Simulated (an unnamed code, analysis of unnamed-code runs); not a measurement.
# The substitutional impurity In_Si in SiO2 (P3_121) at charge −2, part 2 of 2

How does the lattice of SiO2 (P3_121) respond to In_Si at charge −2, and which states lie at the filling edge? The model is a cell of 72 host atoms with 1 Si taken out and 1 In put in.

unnamed code; plane-wave PAW DFT, LDA; relaxation and single points of a defect supercell at fixed charge in a uniform background.

So far: The structure; Relaxation, LDA.

## Step 3: Levels and charges at this geometry

Level of this step: plane-wave PAW DFT, LDA; single point of a charged defect supercell on the structure relaxed with LDA (unnamed code).

This run also reports how far each state near the gap is spread, and the spin density at the nuclei.

Input file qm2_M1.point/input.yaml:

```yaml
crystal:
  checkpoint: "../qm2_M1.relax_smeared.run"
  host: checkpoint
total_charge: -2
basis:
  ecutwfc: 420
  xc_grid: 2
hamiltonian:
  xc: lda
kpoints:
  mp_grid: { grid: [1, 1, 1] }
magnetization:
  spin_polarized: true
  initial_magnetization: 1
  spin_locking: { lock_magnetization: hard }
scf:
  occupations: { method: fermi_dirac, width: 0.01 }
  max_iter: 60
output:
  forces: true
  eigenvalues: true
  charged_corrections:
    epsilon: [2.48, 2.48, 2.52]
    static_epsilon: [4.62, 4.62, 4.84]
    defect_position: [0.267544, 0.267544, 0.5]
  eigenstates: { localisation: true }
  populations: true
  efg: {}
  band_densities: [{ bands: [v1, v1] }, { bands: [c1, c1] }]
  write_density: true
  write_potential: true
  volumetric_format: npy
  elf: true
checkpoint:
  write: "../qm2_M1.point.run"
  compress: false
  write_wavefunctions: false
  write_every: 100000
```

Command:

```sh
$ dft run input.yaml --threads 4 --pin off --max-ram 7536MiB --backend cpu --events-out ev --progress --plain --runs-dir out
```

Numbers of over 12 decimals in the logs are rounded to 6 here.

Log:

```text
[...]
crystal.checkpoint: the structure is that of <dir>, a `relax` run, at its step 8: its result, under lda at a charge of -2 e; 72 atoms read, 0 with a starting moment; no density is read with it (checkpoint.read); crystal.structure_sha256 for this input is
In: output.efg is read without spin–orbit coupling, which moves field gradients at and beside such atoms by some per cent and up to a factor of two; PAW files take it under magnetization.noncollinear and magnetization.spin_orbit
[...]
Crystal: 72 atoms, lattice volume = 881.028 Å³
Basis set: ecut = 420 eV, 17231 PW (Γ), exchange–correlation on 144×144×144 points (8 copies of the dense FFT grid, shifted against one another)
Bands: 270, of which v1, the nominal top of the filled ones, is band 198 counted from 1 (197 counted from 0)
Symmetry: 1 space group operations
[...]
k-points: 1
[...]
Starting moments: Σ|m| = 1 μB on 72 of 72 sites
[...]
SCF iter   1: F=—  HF=-46209.133336 eV  |F-HF|=—  |Δ(HF+E_count)|=         —  Δρ=5.64e-2 (↑5.62e-2 ↓5.64e-2)  dr2=1.09e2  dr2_m=1.34e-1  M=1.000 μB ∫|m|=1.051 μB  β_m=0.30  ethr=3.10e-3  ⟨swp⟩=6.5  Hψ=2414  notcnv=0  defer=30
[...]
SCF iter  12: F=-46174.798356 eV  HF=-46174.798356 eV  |F-HF|=2.06e-9  |Δ(HF+E_count)|=   1.23e-8  Δρ=5.14e-7 (↑5.14e-7 ↓4.75e-7)  dr2=7.33e-9  dr2_m=4.63e-11  M=1.000 μB ∫|m|=1.031 μB  ethr=2.53e-11  ⟨swp⟩=8.0  Hψ=2915  notcnv=0
SCF 1 converged in 12 iterations: F = -46174.798356 eV  dr2 = 7.33e-9
[...]
SCF converged after 12 iterations
[...]
Magnetization: 1.0000 μB (198.0000 up, 197.0000 down)
Absolute magnetization: 1.0220 μB (∫|ρ↑−ρ↓|, with the PAW one-centre terms)
[...]
Per-site moments (μB) at R_I (Å): [(0.00118421, 0.661975), (0.00178326, 0.650137), (0.00118978, 0.662619), [... 69 left out ...]
Free energy (F): -46174.798356 eV
[...]
Internal energy: -46174.798356 eV  (E = F + TS)
E sigma→0 (E₀):  -46174.798356 eV
Fermi energy:    8.092413 (↑ 8.691367, ↓ 5.706404) eV
[...]
--- Forces (eV/Å), atoms counted from 1 ---
  atom   1  Si    -0.00059042     0.00119223    -0.00067576
  atom   2  Si    -0.00118277    -0.00155450    -0.00180583
  [... 3 atoms left out ...]
  atom   6  O      0.00023118     0.00233238     0.00003760
  atom   7  O     -0.00020862     0.00156900    -0.00026092
  [... 2 atoms left out ...]
  atom  10  Si     0.00012912    -0.00199772     0.00230669
  [... 1 atom left out ...]
  atom  12  In     0.00124744     0.00246204    -0.00032069
  atom  13  O      0.00033851     0.00071351     0.00030364
  [... 4 atoms left out ...]
  atom  18  O      0.00032628    -0.00006963    -0.00007910
  [... 17 atoms left out ...]
  atom  36  O      0.00099766    -0.00131736    -0.00052567
  [... 1 atom left out ...]
  atom  38  Si    -0.00046866    -0.00003167    -0.00136791
  [... 3 atoms left out ...]
  atom  42  O     -0.00136228     0.00073521     0.00005526
  [... 30 atoms left out ...]
  max |Σ_I F_I| component: 1.91e-6 eV/Å
--- PAW observables at the nuclei: V_zz in 10²¹ V/m², potentials from the cell's mean, atoms counted from 1 ---
  [... 2 lines on atoms farther from the defect left out ...]
  atom   2  Si V_zz =    -3.305147   η = 0.1339   by run symmetry: allowed
            electrostatic potential = -1356.614212 V   contact ρ = 12683.323651 e/Å³   contact ρ_s (e/Å³): all electrons +0.338063, valence +0.330610
  [... 6 lines on atoms farther from the defect left out ...]
  atom   6  O  V_zz =    +5.805794   η = 0.8632   by run symmetry: allowed
[...]
atom   7  O  V_zz =    +5.645548   η = 0.8964   by run symmetry: allowed
[...]
atom  10  Si V_zz =    -3.306400   η = 0.1333   by run symmetry: allowed
[...]
atom  12  In V_zz =    +3.527289   η = 0.7675   by run symmetry: allowed
[...]
atom  13  O  V_zz =    +5.647134   η = 0.8953   by run symmetry: allowed
[...]
atom  18  O  V_zz =    +5.802871   η = 0.8667   by run symmetry: allowed
[...]
atom  36  O  V_zz =    +8.489042   η = 0.2084   by run symmetry: allowed
[...]
atom  38  Si V_zz =    -3.005693   η = 0.3791   by run symmetry: allowed
[...]
atom  42  O  V_zz =    +8.488117   η = 0.2089   by run symmetry: allowed
[...]
F Makov-Payne    = n/a  (the rows are of the electrons' constant alone; dft place-levels tells what screens the charge)
[...]
--- Band table (eV) ---
[...]
--- Löwdin populations: 72 sites ---
  site symbol       q [e]    m [muB]
     0     Si      2.2746     0.0165
     1     Si      2.3259     0.0227
  [... 3 atoms left out ...]
     5      O      6.7930     0.0307
     6      O      6.7910     0.0304
  [... 2 atoms left out ...]
     9     Si      2.3259     0.0227
  [... 1 atom left out ...]
    11     In     11.9741     0.2122
    12      O      6.7910     0.0303
  [... 4 atoms left out ...]
    17      O      6.7930     0.0308
  [... 17 atoms left out ...]
    35      O      6.7688     0.0040
  [... 1 atom left out ...]
    37     Si      2.3245     0.0222
  [... 3 atoms left out ...]
    41      O      6.7688     0.0040
  [... 30 atoms left out ...]
  spilling = 0.013586 (of n_electrons = 395.000000)
--- Band densities, each state counted as filled ---
  window                                       electrons  max residual (eV)  cut levels
  bands: [v1, v1]                    1.000000 + 1.000000             1.7e-4           0
  bands: [c1, c1]                    1.000000 + 1.000000             2.3e-4           0
```

Elapsed: 47 s, on 4 threads of Arm Neoverse N1, shared host; peak memory 1.6 GiB; 3 min of CPU time.

States next to the filling edge at the first k-point, on the run's own zero (eigenstates.tsv). The participation number counts the atoms that a state is spread over, of 72; bands count from 0.

| spin | band | energy (eV) | occupation | participation | largest share on | share |
| --- | --- | --- | --- | --- | --- | --- |
| down | 191 | 2.773 | 1.00 | 11.1 | O13 | 0.19 |
| down | 192 | 2.833 | 1.00 | 10.7 | O13 | 0.15 |
| down | 193 | 3.173 | 1.00 | 5.2 | O6 | 0.30 |
| down | 194 | 3.220 | 1.00 | 5.9 | O7 | 0.28 |
| down | 195 | 3.261 | 1.00 | 5.2 | O18 | 0.30 |
| down | 196 | 3.285 | 1.00 | 3.8 | O13 | 0.36 |
| down | 197 | 8.127 | 0.00 | 36.5 | In12 | 0.11 |
| down | 198 | 9.415 | 0.00 | 13.5 | In12 | 0.23 |
| down | 199 | 10.303 | 0.00 | 60.3 | O23 | 0.03 |
| down | 200 | 10.535 | 0.00 | 48.2 | O60 | 0.04 |
| down | 201 | 10.674 | 0.00 | 64.9 | O23 | 0.03 |
| up | 192 | 2.800 | 1.00 | 11.0 | O13 | 0.15 |
| up | 193 | 3.138 | 1.00 | 5.3 | O6 | 0.30 |
| up | 194 | 3.180 | 1.00 | 6.0 | O7 | 0.27 |
| up | 195 | 3.223 | 1.00 | 5.5 | O18 | 0.29 |
| up | 196 | 3.249 | 1.00 | 4.0 | O13 | 0.35 |
| up | 197 | 8.057 | 1.00 | 31.9 | In12 | 0.12 |
| up | 198 | 9.325 | 0.00 | 14.5 | In12 | 0.22 |
| up | 199 | 10.264 | 0.00 | 59.8 | O23 | 0.03 |
| up | 200 | 10.506 | 0.00 | 48.4 | O60 | 0.04 |
| up | 201 | 10.639 | 0.00 | 64.9 | O23 | 0.03 |
| up | 202 | 10.799 | 0.00 | 52.2 | Si48 | 0.03 |

Under LDA at the zone centre alone, the highest filled state is spin up, spread over 32 of 72 atoms, and the lowest empty one, 0.07 eV above it, is spin down, spread over 36 of 72 atoms.

Valence electrons by atom (Löwdin), nearest atoms first, with the excess over far atoms of the same element, which can also hold differences between inequivalent host sites (the log counts sites from 0):

| atom | distance from the centre (Å) | electrons | excess |
| --- | --- | --- | --- |
| In12 | 0.22 | 11.974 | - |
| O7 | 1.91 | 6.791 | 0.019 |
| O13 | 1.92 | 6.791 | 0.019 |
| O6 | 2.15 | 6.793 | 0.021 |
| O18 | 2.15 | 6.793 | 0.021 |
| Si2 | 3.02 | 2.326 | 0.049 |
| Si10 | 3.02 | 2.326 | 0.049 |
| O42 | 3.20 | 6.769 | -0.003 |

The atoms' spheres hold 0.30 of the 1 μB, none over 0.03 μB.

Contact couplings A = (2/3) μ0 ge μB gN μN ρs / (2S h), for each element's most abundant magnetic isotope:

| atom | isotope | distance from the centre (Å) | contact spin density (e/Å³) | A (MHz) |
| --- | --- | --- | --- | --- |
| In12 | 115In | 0.22 | 21.8 | 3188.8 |
| O18 | 17O | 2.15 | 1.27 | -113.9 |
| O6 | 17O | 2.15 | 1.27 | -113.7 |
| O7 | 17O | 1.91 | 1.22 | -110.0 |
| O13 | 17O | 1.92 | 1.22 | -109.9 |
| O42 | 17O | 3.20 | 0.501 | -45.0 |
| O36 | 17O | 3.20 | 0.500 | -44.9 |
| Si28 | 29Si | 3.23 | 0.339 | -44.7 |
| Si38 | 29Si | 3.23 | 0.339 | -44.7 |
| Si10 | 29Si | 3.02 | 0.338 | -44.5 |

Spin density in the ac plane at fractional y = 0.268, through the centre, with atoms of Si and O and In within 0.45 Å of it.

Ten even steps from '0' (-1.79 × 1e-2 e/Å³) to '9' (3.20 × 1e-2 e/Å³), each cell a mean:
```
333333333334333333333333333
333333333344433333333333443
333344333333333333333333333
333333333333333333333333333
333333333333333333333333333
333333333333333333333333333
333333333333333333333333333
333333333443333333333333333
333333334444333333333333333
334444445654433333333333333
334567645664333333333333333
334578401453433333333333333
334456413545963343333333355
333334456534853443333333355
333334345543333443443333333
333344334443333433333333333
333333333443333333333333333
333333333333333333333333333
333333333333333333333333333
333333333333333333333333333
333333333333333333333333333
333333333333333333333333333
333333333333333333333333333
333333333333333333333333333
```
Columns run along a (9.7 Å), rows up along c (10.7 Å). Atoms in or near the plane, at fractional coordinates: Si at (0.01, 0.32), Si at (0.28, 0.00), O at (0.50, 0.45), Si at (0.01, 0.83), In at (0.29, 0.50), O at (0.44, 0.94), O at (0.14, 0.89), Si at (0.53, 0.33), Si at (0.77, 0.00), O at (0.95, 0.44), Si at (0.50, 0.83), Si at (0.78, 0.49), O at (0.93, 0.94).

Electrostatic potential energy in the ac plane at fractional y = 0.268, through the centre, with atoms of Si and O and In within 0.45 Å of it. With pseudopotentials it is smooth inside the atoms' cores, unlike the true potential.

Values in eV, 13 rows by 16 columns, each cell a mean:
```
  5   6  -5 -21 -35 -19 -27 -19   4   6   1 -20 -38 -21 -32 -21
-32 -16 -22 -12   5   6  -7 -21 -31 -11  -9  -3   4   5  -8 -22
-43 -22   4   9  10   9   4 -18 -37 -14   6   9  10   9   4 -21
  0   4   9  11  11  10   9   5  -6   2   9  10  10  10   8   4
 10  10  10   9   8   8  10  10   9   9   9   9   9   9  10  10
 11  10   7  -7 -21 -12   5  10  11  10   8   0 -15  -9   5  10
  5   9   4 -23 -37 -29  -2 -10  -2   9   6 -17 -49 -40 -15 -19
 -8   2   6  -2 -11  -4   4 -15 -19  -5   2  -9 -15  -8 -17 -33
-42 -22   2   4   9   9   7 -10 -45 -37  -4  -5   7   9   6 -12
-18  -6   7  10  11  10   9   2 -14  -9   5   9  10  10   8  -2
  4   8   9  10  10  10  10   9   3   6   9  10  10  10  10   8
 10  10   8   4   0   4   9  10  10  10   8   5   2   5   9  10
 10   9   4 -23 -44 -24   3   9  10   9   4 -23 -43 -22   3   9
```
Columns run along a (9.7 Å; values clipped at the 3rd and 97th percentile), rows up along c (10.7 Å). Atoms in or near the plane, at fractional coordinates: Si at (0.01, 0.32), Si at (0.28, 0.00), O at (0.50, 0.45), Si at (0.01, 0.83), In at (0.29, 0.50), O at (0.44, 0.94), O at (0.14, 0.89), Si at (0.53, 0.33), Si at (0.77, 0.00), O at (0.95, 0.44), Si at (0.50, 0.83), Si at (0.78, 0.49), O at (0.93, 0.94).

ELF of down spins in the ac plane at fractional y = 0.268, through the centre, with atoms of Si and O and In within 0.45 Å of it. It is the smooth field of the valence electrons, not physical close to the nuclei.

Ten even steps from '0' (0.01) to '9' (0.83), each cell a mean:
```
612688513899983025652169999
625899943897994268996279779
527989942589983489996248999
116999830257620278985114674
112455300011223323442000111
664100000001489851000000024
785100232001699973000000025
764003564101589972000100015
331003443100146520001220001
000001222100000000012331000
200012211211343100122212234
830012000125998500111115899
951012100128999611342139978
951243222238999624798338867
833688521126897337999525899
214899851013431148999511465
322578851001123324677300012
984223310000368852121000037
996200000000489973000000148
986200012100489972001100048
652000244300157630012320014
100001245410001100013431000
000011123222210000112222221
300122021478851001211126887
```
Columns run along a (9.7 Å), rows up along c (10.7 Å). Atoms in or near the plane, at fractional coordinates: Si at (0.01, 0.32), Si at (0.28, 0.00), O at (0.50, 0.45), Si at (0.01, 0.83), In at (0.29, 0.50), O at (0.44, 0.94), O at (0.14, 0.89), Si at (0.53, 0.33), Si at (0.77, 0.00), O at (0.95, 0.44), Si at (0.50, 0.83), Si at (0.78, 0.49), O at (0.93, 0.94).

## Step 4: Results

| Quantity | Value |
| --- | --- |
| charge | −2 |
| total moment | 1.00 μB, locked in the input |
| energy gained in the first finished relaxation of this state as set up | 14.72 eV, from the randomly displaced start |
| largest displacement from the ideal sites | 0.60 Å |
| neighbours of In12 | O 2.02, O 2.02, O 2.04, O 2.04, Si 3.14, Si 3.14, Si 3.16, Si 3.17 Å |
| move of In12 off its site | 0.21 Å |
| highest filled state at the first k-point | spin up, spread over 32 of 72 atoms |
| lowest empty state at the first k-point | 0.07 eV above it, spin down, spread over 36 of 72 atoms |
| largest contact hyperfine coupling | 3189 MHz (115In, In12) |

In words: At charge −2 the cell relaxes by 14.72 eV from its start (a figure that depends in part on that start) in its first finished relaxation; after the last one (LDA) atoms stand up to 0.60 Å from the ideal sites; at the first k-point the highest filled state is spread over 32 of 72 atoms and the lowest empty one lies 0.07 eV above it. The energy fell by 14.725 eV from the randomly displaced start; against the sites as typed, O6 ends farthest off, by 0.60 Å, once the mean shift is taken out. Atoms in the farther half of the cell moved by 0.11 Å (median): the host may distort by itself, the coarse k-points may move its atoms, or the cell is too small for the defect's strain, so these moves and energies may not be those of an isolated defect. Keep in mind: sampling at the zone centre alone can move energies of charged and open-shell states by tenths of an eV or more in cells of this size; LDA makes the gap too small and tends to spread out bound carriers; spin–orbit coupling, which can matter with heavy atoms, is left out.

[Logs are printed without paths, hosts, clocks, repeated set-up lines and the standing remarks that a program may print on its own settings, such as how far it seeks lower states.]

[Hosts, paths, dates, database ids (printed as entryN), source tags and the programs' standing remarks are cut or masked in the printed files.]

[A defect's name tells the site on which it was built; relaxed atoms can leave that site.]

[For some hosts the program warned that the k-mesh of the response run may be too coarse for force constants and the static dielectric constant; such warnings are not shown here.]
